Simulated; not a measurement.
Entries from a set of simulations; values are calculated unless marked as measured. Some values are withheld and marked by numbers in brackets.

## Simulated STM of Ni(110) with every third atom of each close-packed row removed

The cell holds 14 atoms: 14 Ni. Cell: a = 3.520 Å, b = 7.467 Å, c = 21.978 Å, α = 90.0°, β = 90.0°, γ = 90.0°. Vacuum lies along c.

```
method                                                                : plane-wave DFT, PBE-D3(BJ), built-in PAW; Tersoff-Hamann images (and 3 further levels or steps)
program                                                               : unnamed code
settings of one run                                                   : cutoff 420 eV, 18×8×1 k-mesh, Fermi-Dirac occupations, smearing width 0.05 eV, collinear spin, surface Ni(110) with every third atom of each close-packed row removed, biases (-0.3, -1, -2, 0.3, 1, 2) V, heights (3, 4.5) Å, PAW set soft 2, starting moments on Ni, summing to 9.8 μB
cost                                                                  : 6 runs, 1.6 h in all on 4 threads of Arm Neoverse V2, shared host (the runs of this entry)
notes                                                                 : The program’s warnings: moment headroom below auto and xc potential rough in thin density. The in-plane cell was held at the value typed in, not relaxed.
work function                                                         : 4.46 eV
filled states, sample bias -0.3 V, setpoint the mean density at 3 Å   : corrugation 0.89 Å, highest 1.2 Å off the nearest upper atom (Ni)
filled states, sample bias -0.3 V, setpoint the mean density at 4.5 Å : corrugation 0.64 Å, highest 1.2 Å off the nearest upper atom (Ni)
filled states, sample bias -1 V, setpoint the mean density at 3 Å     : corrugation 0.78 Å, highest 1.2 Å off the nearest upper atom (Ni)
filled states, sample bias -1 V, setpoint the mean density at 4.5 Å   : corrugation 0.53 Å, highest 1.2 Å off the nearest upper atom (Ni)
filled states, sample bias -2 V, setpoint the mean density at 3 Å     : corrugation 0.71 Å, highest 1.2 Å off the nearest upper atom (Ni)
filled states, sample bias -2 V, setpoint the mean density at 4.5 Å   : corrugation 0.50 Å, highest 1.2 Å off the nearest upper atom (Ni)
empty states, sample bias +0.3 V, setpoint the mean density at 3 Å    : corrugation 0.72 Å, highest over Ni
empty states, sample bias +0.3 V, setpoint the mean density at 4.5 Å  : corrugation 0.40 Å, highest 1.2 Å off the nearest upper atom (Ni)
empty states, sample bias +1 V, setpoint the mean density at 3 Å      : corrugation 0.74 Å, highest over Ni
empty states, sample bias +1 V, setpoint the mean density at 4.5 Å    : corrugation 0.47 Å, highest 1.2 Å off the nearest upper atom (Ni)
empty states, sample bias +2 V, setpoint the mean density at 3 Å      : [1]
empty states, sample bias +2 V, setpoint the mean density at 4.5 Å    : corrugation 0.58 Å, highest 1.2 Å off the nearest upper atom (Ni)
```

Q: Give the missing entries.

[1] empty states, sample bias +2 V, setpoint the mean density at 3 Å (Ni(110) with every third atom of each close-packed row removed): corrugation 0.92 Å, highest 1.2 Å off the nearest upper atom (Ni). The bright spots lie over a site between the upper atoms in the filled states and over Ni or, by bias and height, over a site between the upper atoms in the empty states, with corrugations from 0.40 to 0.92 Å.

[Logs are printed without paths, hosts, clocks, repeated set-up lines and the standing remarks that a program may print on its own settings, such as how far it seeks lower states.]

[Hosts, paths, dates, database ids (printed as entryN), source tags and the programs' standing remarks are cut or masked in the printed files.]
